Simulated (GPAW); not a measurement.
Computed results, one entry a study.

STM contrast on MoGe2N4 monolayer. The cell holds 7 atoms: 4 N, 2 Ge and 1 Mo. Cell: a = 2.982 Å, b = 2.982 Å, c = 21.574 Å, α = 90.0°, β = 90.0°, γ = 120.0°. Vacuum lies along c. The calculation used GPAW, PAW setups; slab in vacuum (and 1 further level or step) in GPAW 26.7.0, with mode pw, cutoff 500 eV, PBE, k mesh (12, 12), fermi-dirac smearing, smearing width 0.05 eV, nbands 200, dipole on, probe 4.8 Å, height 3 Å, vac 7 Å, STM (-1, 1) V in one of its runs. The work function, both faces (Fermi level placed in the gap by the smearing) is 5.11 eV. The ionisation energy from the upper face (highest filled level on the mesh) is 5.81 eV, the electron affinity from the upper face (lowest empty Kohn-Sham level on the mesh) is 4.47 eV and the dipole along the normal is 0.0012 e Å, near the numerical noise. The corrugation at -1 V is 0.212 Å as printed, 0.12 Å or less without short-wave noise and the corrugation at 1 V is 0.686 Å. It took 3 runs, 15 min in all on 1 thread of Intel Xeon 6975P-C (Granite Rapids), shared host (the runs of this entry). At -1 V GPAW's map carries short-wave noise, which can't be real at this height: without waves under 1.5 Å it spans 0.12 Å against 0.21 Å printed. The reading below uses the filtered value, which may still be too high. The corrugation at constant current is largest at 1 V, where the tip height varies by 0.69 Å over the cell. Negative sample bias images filled states, positive bias empty ones. The levels nearest the Fermi level on the mesh lie 1.34 eV apart, so the slab is gapped there: the smearing puts the Fermi level inside the gap, and from either face the ionisation energy is the work function plus 0.70 eV. Both are Kohn-Sham levels on the mesh, and semilocal gaps are too small, so the affinity tends to come out too large and the ionisation energy too small. The images are of Tersoff-Hamann type: an s-wave tip, no tip-sample forces, heights closer than in a microscope. The layer's cell and atoms come from the relaxation; spin-orbit coupling and temperature are left out.

[Hosts, paths, dates, database ids (printed as entryN), source tags and the programs' standing remarks are cut or masked in the printed files.]
